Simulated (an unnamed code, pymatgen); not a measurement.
# Indexing a powder pattern

The list is the powder pattern of one crystalline phase, taken with neutrons of λ = 1.494 Å. Its formula is ZnS3. Its calculated density is 2.94 g/cm³.

Simulated with pymatgen: kinematic powder neutron diffraction, constant wavelength, bound coherent scattering lengths of natural elements, Lorentz factor 1/(sin² θ cos θ), nuclear scattering alone; isotropic B of 0.95 Å² (Zn) and 1.55 Å² (S). Listed are lines of intensity 1 or more between 5° and 50°.

| 2θ (°) | d (Å) | I |
| --- | --- | --- |
| 18.620 | 4.6176 | 6.4 |
| 20.072 | 4.2866 | 100.0 |
| 24.063 | 3.5835 | 3.7 |
| 26.451 | 3.2651 | 19.6 |
| 27.511 | 3.1416 | 33.6 |
| 29.640 | 2.9204 | 20.1 |
| 33.428 | 2.5974 | 14.7 |
| 36.059 | 2.4135 | 40.1 |
| 37.755 | 2.3088 | 50.7 |
| 40.794 | 2.1433 | 6.6 |
| 42.413 | 2.0651 | 17.5 |
| 43.122 | 2.0327 | 52.6 |
| 45.193 | 1.9441 | 41.5 |
| 45.273 | 1.9409 | 17.2 |
| 47.347 | 1.8604 | 45.3 |
| 49.279 | 1.7918 | 2.8 |

Q: What are the crystal system, the lattice parameters and the possible space groups?

A cell with tetragonal axes accounts for every line: 1/d² = (h² + k²)/a² + l²/c². Least squares over the listed lines gives 1/a² = 0.023450 and 1/c² = 0.054421 Å⁻².

| 2θ (°) | 1/d² obs | hkl | 1/d² calc |
| --- | --- | --- | --- |
| 18.620 | 0.04690 | 110 | 0.04690 |
| 20.072 | 0.05442 | 001 | 0.05442 |
| 24.063 | 0.07787 | 101 | 0.07787 |
| 26.451 | 0.09380 | 200 | 0.09380 |
| 27.511 | 0.10132 | 111 | 0.10132 |
| 29.640 | 0.11725 | 210 | 0.11725 |
| 33.428 | 0.14822 | 201 | 0.14822 |
| 36.059 | 0.17167 | 211 | 0.17167 |
| 37.755 | 0.18760 | 220 | 0.18760 |
| 40.794 | 0.21768 | 002 | 0.21768 |
| 42.413 | 0.23449 | 310 | 0.23450 |
| 43.122 | 0.24202 | 221 | 0.24202 |
| 45.193 | 0.26458 | 112 | 0.26458 |
| 45.273 | 0.26547 | 301 | 0.26547 |
| 47.347 | 0.28892 | 311 | 0.28892 |
| 49.279 | 0.31149 | 202 | 0.31148 |

Cell: a = 6.5302 Å, c = 4.2866 Å; volume 182.8 Å³.

In the true structure no condition holds for general hkl: the lattice is primitive. Further conditions: h00: h=2n (conditions on zones mark glide planes, those on rows screw axes). Absences alone leave P42_12 and P-42_1m; intensities must choose among them.

Z = ρV/(1.6605 M) = 2.94 × 182.8/(1.6605 × 161.60) = 2.00, so Z = 2.

The structure behind the pattern is ZnS3 in P-42_1m (no. 113):

| site | atom | x | y | z |
| --- | --- | --- | --- | --- |
| 2a | Zn | 0 | 0 | 0 |
| 4e | S | 0.1829 | 0.6829 | 0.9078 |
| 2c | S | 0 | 1/2 | 0.1857 |

A made-up structure: cell and coordinates come from a r2SCAN relaxation of a made-up starting structure.

Run times and hardware (ZnS3), all on 4 threads of AMD EPYC 9B45 (Zen 5), shared host:

| program | run | level | atoms | k-mesh | cutoff | wall time |
| --- | --- | --- | --- | --- | --- | --- |
| pymatgen | neutron powder pattern | – | – | – | – | 0.94 s |
| unnamed code | cell relaxation | r2SCAN | 8 | 4×4×7 | 500 eV | 37 s |

[A formula made up here can match a known compound.]
